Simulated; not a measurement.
# Quasiparticle gap of SnC (honeycomb multilayer)

Wanted: the gap of SnC (honeycomb multilayer) with a many-body correction, and the time that it takes.

Method: PBEsol, then G0W0 on it, plane waves, PAW.

**1. The structure**

The cell holds 6 atoms: 3 Sn and 3 C. Cell: a = 3.658 Å, b = 3.658 Å, c = 33.500 Å, α = 90.0°, β = 90.0°, γ = 120.0°. Regions: layer 1 (SnC-hc), 2 atoms (1 Sn and 1 C); layer 2 (SnC-hc), 2 atoms (1 Sn and 1 C); layer 3 (SnC-hc), 2 atoms (1 Sn and 1 C). Vacuum lies along c.

The structure was relaxed with PBEsol-D3(BJ). The runs that relaxed it are not among those shown. The Coulomb interaction is cut off across the vacuum.

The logs state that the PAW files were generated under PBE.

**2. The PBEsol band structure**

Levels along a band path and on the mesh show where this functional puts the band edges.

This step: DFT, PBEsol, plane waves, PAW; PAW set soft_1.

input.yaml reads:

```yaml
crystal:
  lattice:
    - [3.6582831931, 0.0, 0.0]
    - [-1.8291415966, 3.1681661795, 0.0]
    - [0.0, 0.0, 33.5]
  atoms:
    - { symbol: Sn, position: [0.3333333333, 0.6666666667, 0.4233682527] }
    - { symbol: C, position: [0.6666666667, 0.3333333333, 0.4245839121] }
    - { symbol: Sn, position: [0.6666666667, 0.3333333333, 0.5] }
    - { symbol: C, position: [0.3333333333, 0.6666666667, 0.5] }
    - { symbol: Sn, position: [0.3333333333, 0.6666666667, 0.5766317473] }
    - { symbol: C, position: [0.6666666667, 0.3333333333, 0.5754160879] }
  periodic: [true, true, false]
kpoints:
  mp_grid: { grid: [6, 6, 1] }
  band_path:
    path:
      - [0, 0, 0]
      - [0.5, 0, 0]
      - [0.3333333333333, 0.3333333333333, 0]
      - [0, 0, 0]
    npoints: 10
hamiltonian:
  xc: pbesol
  pseudopotentials: { kind: paw, paw: { folder: soft_1 }, xc_functional: pbe }
scf:
  occupations: { method: fermi_dirac, width: 0.02 }
  n_extra_bands: 6
output:
  eigenvalues: true
  write_density: true
  write_potential: true
  elf: true
  volumetric_format: npy
```

On the command line:

```
dft run input.yaml --threads 4 --pin off --max-ram 17510MiB --backend cpu --events-out ev --progress --plain --runs-dir out
```

Numbers of over 12 decimals in the logs are rounded to 6 here.

The log of the run:

```text
scf.n_extra_bands = 6 over 27 filled bands (N_el = 54.0): the run solves 33 bands
Engine: dft, aarch64-unknown-linux-gnu
Pseudopotentials: kind: paw
Pseudopotential: Sn, paw, valence charge 14, recommended cutoff 420 eV (normal), soft_1/Sn.paw
Pseudopotential: C, paw, valence charge 4, recommended cutoff 420 eV (normal), soft_1/C.paw
Functional definition: PBEsol
  exchange = pbesol_x
  correlation = pbesol_c
Crystal: 6 atoms, lattice volume = 388.267 Å³
Basis set: ecut = 420 eV, 7479 PW (Γ)
Bands: 33, of which v1, the nominal top of the filled ones, is band 27 counted from 1 (26 counted from 0)
Symmetry: 12 space group operations
Space group: P-6m2 (ITA 187), of the structure as read, at distance tolerance 7.3e-5 Å
k-points: 7 of 36 (time reversal used)
Non-local potential: Sn, projectors of the file, l = 0: 2, l = 1: 2, l = 2: 2, l = 3: 1
Non-local potential: C, projectors of the file, l = 0: 2, l = 1: 2, l = 2: 1
PAW form: soft (Blöchl's): semilocal exchange-correlation on the pseudo side does not see the compensation charge
PAW frozen core: Sn, regenerated for the run's functional, and the local potential with it (the file was generated under x = pbe(κ = 0.804, μ = 0.219515), c = pbe(β = 0.066725))
PAW frozen core: C, regenerated for the run's functional, and the local potential with it (the file was generated under x = pbe(κ = 0.804, μ = 0.219515), c = pbe(β = 0.066725))
PAW one-centre angular grid: Sn, 590 points (default); XC on 64 Gauss nodes
PAW one-centre angular grid: C, 110 points (default); XC on 64 Gauss nodes
Initial density: superposition of atomic densities (neutral atoms: chi_scale 0, normalization atom)
Initial wavefunctions: pseudopotential atomic-orbital guess
Functional: x = pbesol(κ = 0.804, μ = 0.123457), c = pbesol(β = 0.046)
SCF iter   1: F=—  HF=-18588.551078 eV  |F-HF|=—  |Δ(HF+E_count)|=         —  Δρ=5.79e-2  dr2=2.26e1  ethr=3.10e-3  ⟨swp⟩=13.9  Hψ=1618  notcnv=0
preconditioner: auto → Resta (q_TF=auto, 1.964 Å⁻¹)  ε∞=1.6  [insulator: Δε(μ)=1.793 eV  Ē_g=17.389 eV  σ=0.020 eV  W_gap=1.00  n_scr=20 (ndim 8)  ℏωp=13.8 eV  f_vac=0.709  D(μ)=0.00/eV (n_scr^D=0)  ε∞_Penn≈1.6  vacuum switching on, ρ_ref=2.2e-2 e/Å³]
SCF iter   2: F=—  HF=-18583.187509 eV  |F-HF|=—  |Δ(HF+E_count)|=    5.36e0  Δρ=2.52e-2  dr2=3.88e0  ethr=3.10e-3  ⟨swp⟩=5.4  Hψ=726  notcnv=0  defer=10
preconditioner: auto → LDOS  [insulator: Δε(μ)=0.105 eV  Ē_g=17.806 eV  σ=0.020 eV  W_gap=0.81  n_scr=20 (ndim 8)  ℏωp=13.8 eV  f_vac=0.718  D(μ)=0.81/eV (n_scr^D=6)  ε∞_Penn≈1.6  β→1.0]
SCF iter   3: F=—  HF=-18582.471341 eV  |F-HF|=—  |Δ(HF+E_count)|=   7.16e-1  Δρ=5.81e-3  dr2=3.36e-1  ethr=3.10e-3  ⟨swp⟩=4.4  Hψ=612  notcnv=0  defer=10
SCF iter   4: F=—  HF=-18582.427729 eV  |F-HF|=—  |Δ(HF+E_count)|=   4.36e-2  Δρ=2.40e-3  dr2=8.48e-2  ethr=6.22e-4  ⟨swp⟩=4.9  Hψ=550  notcnv=0  defer=10
SCF iter   5: F=—  HF=-18582.410857 eV  |F-HF|=—  |Δ(HF+E_count)|=   1.69e-2  Δρ=1.02e-3  dr2=1.93e-2  ethr=1.57e-4  ⟨swp⟩=3.6  Hψ=486  notcnv=0  defer=10
SCF iter   6: F=—  HF=-18582.408481 eV  |F-HF|=—  |Δ(HF+E_count)|=   2.38e-3  Δρ=1.81e-4  dr2=4.19e-4  ethr=3.57e-5  ⟨swp⟩=4.1  Hψ=515  notcnv=0  defer=10
SCF iter   7: F=—  HF=-18582.408334 eV  |F-HF|=—  |Δ(HF+E_count)|=   1.48e-4  Δρ=6.63e-5  dr2=5.47e-5  ethr=7.75e-7  ⟨swp⟩=3.3  Hψ=537  notcnv=0  defer=10
SCF iter   8: F=—  HF=-18582.408317 eV  |F-HF|=—  |Δ(HF+E_count)|=   1.67e-5  Δρ=2.01e-5  dr2=1.41e-6  ethr=1.01e-7  ⟨swp⟩=3.4  Hψ=472  notcnv=0  defer=10
SCF iter   9: F=—  HF=-18582.408317 eV  |F-HF|=—  |Δ(HF+E_count)|=   3.74e-7  Δρ=8.53e-6  dr2=3.62e-7  ethr=2.62e-9  ⟨swp⟩=3.3  Hψ=606  notcnv=0  defer=10
SCF iter  10: F=-18582.408316 eV  HF=-18582.408317 eV  |F-HF|=2.68e-8  |Δ(HF+E_count)|=   1.17e-7  Δρ=2.11e-6  dr2=2.83e-8  ethr=1.85e-10  ⟨swp⟩=19.4  Hψ=1210  notcnv=0
SCF 1 converged in 10 iterations: F = -18582.408316 eV  dr2 = 2.83e-8
  greatest PAW one-centre occupation: 0.993 electrons in one spin orbital (limit 2), on the Sn atom at site 2 (counted from 0), in its partial waves of l = 2
NSCF: frozen V_eff on 31 k-points
WARN: The output density's exchange-correlation potential varies sharply where the density is thin. Do not read a vacuum level from v_tot or v_xc, or from such a field of the output density. On a cell that repeats whose density bears no net charge and no dipole along the vacuum's axis use v_es (v_loc + v_h of the components); under efield.dipole_correction with no amplitude use v_es + v_field, which holds any externa [...]
SCF converged after 10 iterations
Free energy (F): -18582.408316 eV
Harris-Foulkes:  -18582.408317 eV  (|F-HF|=2.68e-8)
Internal energy: -18582.408316 eV  (E = F + TS)
E sigma→0 (E₀):  -18582.408316 eV
Entropy (-TS):   -0.000001 eV (-0.000 meV/atom)
Fermi energy:    -4.022380 eV
--- Per-component energies (eV) ---
  E_band       = -999.048647
  E_kinetic    = 761.913937
  E_local      = -137771.311122  (includes V_loc(G=0)·N_el)
  E_nonlocal   = 513.015522
  E_hartree    = 68455.169925
  E_xc         = -511.820520
  E_vxc        = -411.943756  (∫ρ·V_xc dr)
  E_paw        = -13180.906924  (= ΣΔE_a)
  E_vpaw       = -1001.084698  (= ΣTr[D̂ρ^β])
  E_aug_tail   = 0.000918  (compensation charges beyond the density's cutoff)
  E_ewald      = 63150.612128
  E_core_change = 0.917820  (= ΣΔE_core)
  E_smearing   = -0.000001  (= −TS)
  E_closure    = -0.000000  (closes the sum)
  Σ components = -18582.408316   (vs F -18582.408316, Δ=0.00e0)
--- Band table (eV; the first three rows and the last of 7) ---
  k-point 0: bands = [... 23 lower, -5.3699, -5.3699, -4.7946, -4.7946, -3.8050, -3.2477, -2.0746, -1.0193 (-1.0198°), ... 2 higher]
  k-point 1: bands = [... 23 lower, -6.2171, -5.9379, -5.2522, -4.3828, -2.5060, -2.0373, -1.8444, -0.6315 (-0.6317°), ... 2 higher]
  k-point 2: bands = [... 23 lower, -6.8192, -6.0427, -5.5694, -4.5977, -2.7200, -2.3211, -1.5431, -0.4779, ... 2 higher]
  k-point 6: bands = [... 23 lower, -8.1569, -6.1796, -6.0927, -4.2702, -1.9715, -0.8169, 0.7201, 0.7971, ... 2 higher]
  ° read free of the cell's end (the report's vacuum.weakly_bound_levels)
```

Elapsed: 9.4 s, on 4 threads of Arm Neoverse V1, shared host; peak memory 0.75 GiB; 36 s of CPU time.

Reading the cycles: dr2 is the Hartree energy of the density residual (eV), the measure of convergence; HF is the Harris–Foulkes estimate of the energy, which meets the free energy F at convergence.

This step gave:

| Item | Value |
| --- | --- |
| filled bands | 27 |
| gap | 0.4262 eV |
| valence top at | k = (0.133, 0.133, 0.000) |
| conduction bottom at | Γ |
| least direct gap | 0.9895 eV |
| cell height | 33.5 Å |
| thickness between outer atoms | 5.134 Å |
| ionisation potential (top face) | 4.231 eV |
| electron affinity (top face) | 3.805 eV |

Over mesh and path the gap is 0.426 eV, from k = (0.133, 0.133, 0.000) to k = Γ. The least direct gap found is 0.990 eV, at k = Γ. The program's warnings for this run: xc potential rough in thin density.

The electronic bands at the labelled points (eV, zero at the top of the highest nominally filled band):

```tsv
point	band 24	band 25	band 26	band 27	band 28	band 29	band 30	band 31
Γ	-1.14	-1.14	-0.56	-0.56	0.43	0.98	2.16	3.21
halfway	-2.18	-1.74	-1.44	-0.11	1.74	2.21	2.60	3.66
M	-2.95	-2.15	-1.14	-0.84	1.52	1.58	2.37	3.29
halfway	-3.13	-2.68	-1.24	-0.37	2.33	2.64	3.12	4.42
K	-3.93	-1.95	-1.86	-0.04	2.26	3.41	4.95	5.03
halfway	-2.93	-2.08	-1.45	-0.06	2.49	2.85	3.07	3.88
Γ	-1.14	-1.14	-0.56	-0.56	0.43	0.98	2.16	3.21
```

ELF in the ca plane at fractional y = 0.333, with atoms of C and Sn within 0.2 Å of it. It is the smooth field of the valence electrons, not physical close to the nuclei.

Ten even steps from '0' (0.00) to '9' (0.81), each cell a mean:
```
00000000000000001246788753223332236788753200
00000000000000001357998985221112269989974210
00000000000000001368962796320002379626985310
00000000000000001368951796320002379526985310
00000000000000001357997985221012269879975210
00000000000000001246788863233332236888763210
00000000000000000134555431235553223455542100
00000000000000000123333321246764212333332100
00000000000000000123333321246764212333332100
00000000000000000124444321245553113444442100
```
Columns run along c (16.0 Å, from fractional 0.19 to 0.66 of the cell), rows up along a (3.7 Å). Atoms in or near the plane, at fractional coordinates: C at (0.42, 0.67), Sn at (0.50, 0.67), C at (0.58, 0.67).

Valence density in the ca plane at fractional y = 0.333, with atoms of C and Sn within 0.2 Å of it. It is the smooth field of the valence electrons, not physical close to the nuclei.

Ten steps, logarithmic in the rise over the least value, from '0' (0 e/Å³) to '9' (10 e/Å³), each cell a mean:
```
00000000000000000001234322224432222343210000
00000000000000000012345432247764223554310000
00000000000000000012456543369986334555421000
00000000000000000012456543369996334555421000
00000000000000000012355532257874224555310000
00000000000000000001234322234542223343210000
00000000000000000001233221123322112333210000
00000000000000000001233221122322112232210000
00000000000000000001223221122222112232210000
00000000000000000001233221122322112232210000
```
Columns run along c (16.0 Å, from fractional 0.19 to 0.66 of the cell), rows up along a (3.7 Å). Atoms in or near the plane, at fractional coordinates: C at (0.42, 0.67), Sn at (0.50, 0.67), C at (0.58, 0.67).

**3. G0W0 on the 6×6×1 mesh**

G0W0 replaces the xc potential by a self-energy built once from the orbitals of the start. Levels are corrected in the window of bands that the input names, at points of the mesh.

This step: G0W0 on PBEsol, plane waves, PAW; PAW set soft_1.

input.yaml, the sections that differ from step 2:

```yaml
kpoints:
  mp_grid: { grid: [6, 6, 1] }
scf:
  occupations: { method: fixed }
  convergence: { dr2_threshold: 1.0e-10 }
gw:
  n_empty_bands: 462
  ecut_chi: 65.0
  qp_bands: [v2, c2]
  qp_kpoints: band_edges
  screening: { model: contour_deformation }
# crystal, hamiltonian: as in step 2
# output: removed
```

The log of the run:

```text
[...]
Crystal: 6 atoms, lattice volume = 388.267 Å³
Basis set: ecut = 420 eV, 7479 PW (Γ)
Bands: 33, of which v1, the nominal top of the filled ones, is band 27 counted from 1 (26 counted from 0)
Symmetry: 12 space group operations
[...]
k-points: 7 of 36 (time reversal used)
[...]
SCF iter   1: F=—  HF=-18588.550986 eV  |F-HF|=—  |Δ(HF+E_count)|=         —  Δρ=5.78e-2  dr2=2.26e1  ethr=3.10e-3  ⟨swp⟩=7.0  Hψ=1185  notcnv=0  defer=26
[...]
SCF iter  13: F=-18582.408316 eV  HF=-18582.408316 eV  |F-HF|=1.31e-10  |Δ(HF+E_count)|=  5.17e-10  Δρ=1.10e-7  dr2=3.88e-11  ethr=1.00e-12  ⟨swp⟩=23.6  Hψ=1621  notcnv=0
SCF 1 converged in 13 iterations: F = -18582.408316 eV  dr2 = 3.88e-11
[...]
NSCF: frozen V_eff on 7 k-points
G₀W₀ screening: q 1/7
[... further progress lines ...]
SCF converged after 13 iterations
Free energy (F): -18582.408316 eV
[...]
Internal energy: -18582.408316 eV  (E = F + TS)
E sigma→0 (E₀):  -18582.408316 eV
Fermi energy:    -4.270242 eV
[...]
--- Band table (eV; the first three rows and the last of 7) ---
  k-point 0: bands = [... 23 lower, -5.3700, -5.3700, -4.7946, -4.7946, -3.8051, -3.2478, -2.0746, -1.0193 (-1.0198°), ... 2 higher]
  k-point 1: bands = [... 23 lower, -6.2172, -5.9380, -5.2523, -4.3829, -2.5061, -2.0374, -1.8445, -0.6315 (-0.6318°), ... 2 higher]
  k-point 2: bands = [... 23 lower, -6.8193, -6.0428, -5.5695, -4.5978, -2.7201, -2.3212, -1.5432, -0.4780, ... 2 higher]
  k-point 6: bands = [... 23 lower, -8.1570, -6.1797, -6.0928, -4.2702, -1.9716, -0.8170, 0.7200, 0.7970, ... 2 higher]
  ° read free of the cell's end (the report's vacuum.weakly_bound_levels)
--- G₀W₀: contour deformation, 7 samples at zero and on the imaginary axis and 2 off it, 36 q-points, 462 empty bands' worth ---
  eigenvalues of the whole cell's RPA ε∞ on this k-mesh (on a slab, of 1 + 4πα/V) = 1.2281, 4.3819, 4.3819; static W/v taken at q = 0 is 0.417210
  bands read: the sum over 489 bands ends inside a degenerate multiplet in 1 slot, whose members it reads at an even weight; the widest, k=0: bands 489 to 490 (counted from 1) at 1/2 each
  gw.qp_kpoints: band_edges: 7 of 7 stored k-points solved, in 1 pass; an edge of the gap read off the rows below is read off those points alone
    ik  band        ε_KS         Σx   Σc(E_QP)       V_xc       Z   E_QP_lin       E_QP  E_QP is
     0    26     -4.7946   -18.4746     1.7891   -16.5993  0.7330    -4.8810    -4.8808  root
     0    27     -4.7946   -18.4746     1.7891   -16.5993  0.7330    -4.8810    -4.8808  root
     0    28     -3.8051   -11.6339    -3.3874   -15.7821  0.7537    -3.0215    -3.0443  root
     0    29     -3.2478   -10.2279    -3.2960   -14.1272  0.7508    -2.6301    -2.6444  root
     1    26     -5.2523   -18.2224     1.9354   -16.1674  0.7305    -5.3724    -5.3719  root
     1    27     -4.3829   -16.2765     1.6187   -14.5500  0.7242    -4.4910    -4.4906  root
     1    28     -2.5061   -10.7653    -3.7122   -15.2293  0.7499    -1.7265    -1.7543  root
     1    29     -2.0374    -9.4677    -3.4457   -13.5261  0.7387    -1.4074    -1.4246  root
     2    26     -5.5695   -15.7035     1.9573   -13.4971  0.7088    -5.8215    -5.8186  root
     2    27     -4.5978   -16.4724     1.8077   -14.5377  0.7189    -4.7254    -4.7248  root
     2    28     -2.7201    -9.1200    -3.6969   -13.4216  0.7631    -2.0999    -2.1153  root
     2    29     -2.3212    -8.6221    -3.6346   -12.8089  0.7464    -1.7558    -1.7690  root
     3    26     -5.3725   -16.2423     2.0108   -14.0372  0.7109    -5.5683    -5.5668  root
     3    27     -5.0760   -15.8572     1.6431   -14.0229  0.7186    -5.2686    -5.2672  root
     3    28     -2.7104    -9.7140    -3.5367   -13.8671  0.7559    -2.0780    -2.0939  root
     3    29     -2.6539    -8.8770    -3.5763   -12.9948  0.7530    -2.1001    -2.1125  root
     4    26     -5.6791   -15.5999     1.9935   -13.3471  0.7083    -5.9413    -5.9384  root
     4    27     -4.2874   -16.6326     1.7608   -14.7759  0.7203    -4.3835    -4.3832  root
     4    28     -1.7448    -7.6190    -3.5993   -11.7141  0.7386    -1.2376    -1.2491  root
     4    29     -1.3797    -8.3185    -3.6152   -12.5043  0.7343    -0.7921    -0.8091  root
     5    26     -5.1369   -16.3817     1.9107   -14.3109  0.7133    -5.2980    -5.2970  root
     5    27     -4.7904   -15.9926     1.7027   -14.1139  0.7191    -4.9677    -4.9665  root
     5    28     -1.7826    -8.2233    -3.5339   -12.2616  0.7401    -1.2665    -1.2782  root
     5    29     -1.5949    -8.5515    -3.7156   -12.8305  0.7324    -1.0164    -1.0315  root
     6    26     -6.0928   -16.3299     2.1277   -14.0044  0.7031    -6.2925    -6.2906  root
     6    27     -4.2702   -16.5074     1.6604   -14.7305  0.7193    -4.3872    -4.3868  root
     6    28     -1.9716    -7.8087    -3.5429   -11.8096  0.7461    -1.5039    -1.5136  root
     6    29     -0.8170    -8.4583    -4.0271   -13.0875  0.7056    -0.1925    -0.2149  root
```

The job ended after 7.4 min (4 threads; peak memory 5.3 GiB; 29 min of CPU time).

Numbers from this step:

| Quantity | Value |
| --- | --- |
| bands summed | 489 |
| plane waves in the screening matrix | 507 |
| q-points in the mesh | 36 |
| G0W0 gap over the corrected points | 1.339 eV |
| k of the valence top | 0.1667, 0.1667, 0 |
| k of the conduction bottom | 0, 0, 0 |
| starting gap on the mesh | 0.4651 eV |
| Z at the valence top | 0.7203 |
| Z at the conduction bottom | 0.7537 |
| least direct G0W0 gap over the corrected points | 1.837 eV |

Over all 7 irreducible mesh points the G0W0 gap is 1.339 eV, from k = (0.167, 0.167, 0.000) to k = Γ. The PBEsol gap of this run on the mesh is 0.465 eV. Other states bound it: the two that bound the G0W0 gap lie 0.482 eV apart in PBEsol, so state for state the correction is 1.339 − 0.482 = +0.857 eV, while gap against gap it is 1.339 − 0.465 = +0.874 eV.

Labels follow the order of the start: v1 is the top filled band, c1 the lowest empty one; levels that stay degenerate share a row, the window can cut a multiplet, doubted levels are not marked in this list, bands outside the window were not corrected, and the list may be a part of the corrected levels. Levels before and after the correction, in eV, zero at the valence-band top of each column:

```tsv
	conduction bottom	valence top
Kohn-Sham	0.47	0.00
G0W0	1.34	0.00
```

```tsv
	level	occupation	energy (eV)
Kohn-Sham	Γ v2-v1	2	-0.524
Kohn-Sham	Γ c1	0	0.465
Kohn-Sham	Γ c2	0	1.022
Kohn-Sham	(0.167 0.167 0) v2	2	-1.409
Kohn-Sham	(0.167 0.167 0) v1	2	-0.017
Kohn-Sham	(0.167 0.167 0) c1	0	2.525
Kohn-Sham	(0.167 0.167 0) c2	0	2.891
G0W0	Γ v2-v1	2	-0.498
G0W0	Γ c1	0	1.339
G0W0	Γ c2	0	1.739
G0W0	(0.167 0.167 0) v2	2	-1.555
G0W0	(0.167 0.167 0) v1	2	0.000
G0W0	(0.167 0.167 0) c1	0	3.134
G0W0	(0.167 0.167 0) c2	0	3.574
```

The parts of the quasiparticle energy for the two states that bound the G0W0 gap, in eV on the run's own scale (QP = start + Σx + Σc − Vxc, with Σc at the quasiparticle energy):

```tsv
edge	k	band	start	Σx	Σc	Vxc	Z	QP
valence top	(0.167, 0.167, 0.000)	27	−4.287	−16.633	1.761	−14.776	0.720	−4.383
conduction bottom	Γ	28	−3.805	−11.634	−3.387	−15.782	0.754	−3.044
```

(Part 1 of 2 ends here.)

[Paths, hosts, dates, memory and timing lines, banners, echoed tables and standing remarks are left out of the program output.]

[Logs are printed without paths, hosts, clocks, repeated set-up lines and the standing remarks that a program may print on its own settings, such as how far it seeks lower states.]

[Runs of the session that timed out or met a known fault of the program may be left out.]

[Cells called generated may have been cut or substituted from an entry of the Crystallography Open Database or the Materials Project.]

[Hosts, paths, dates, database ids (printed as entryN), source tags and the programs' standing remarks are cut or masked in the printed files.]
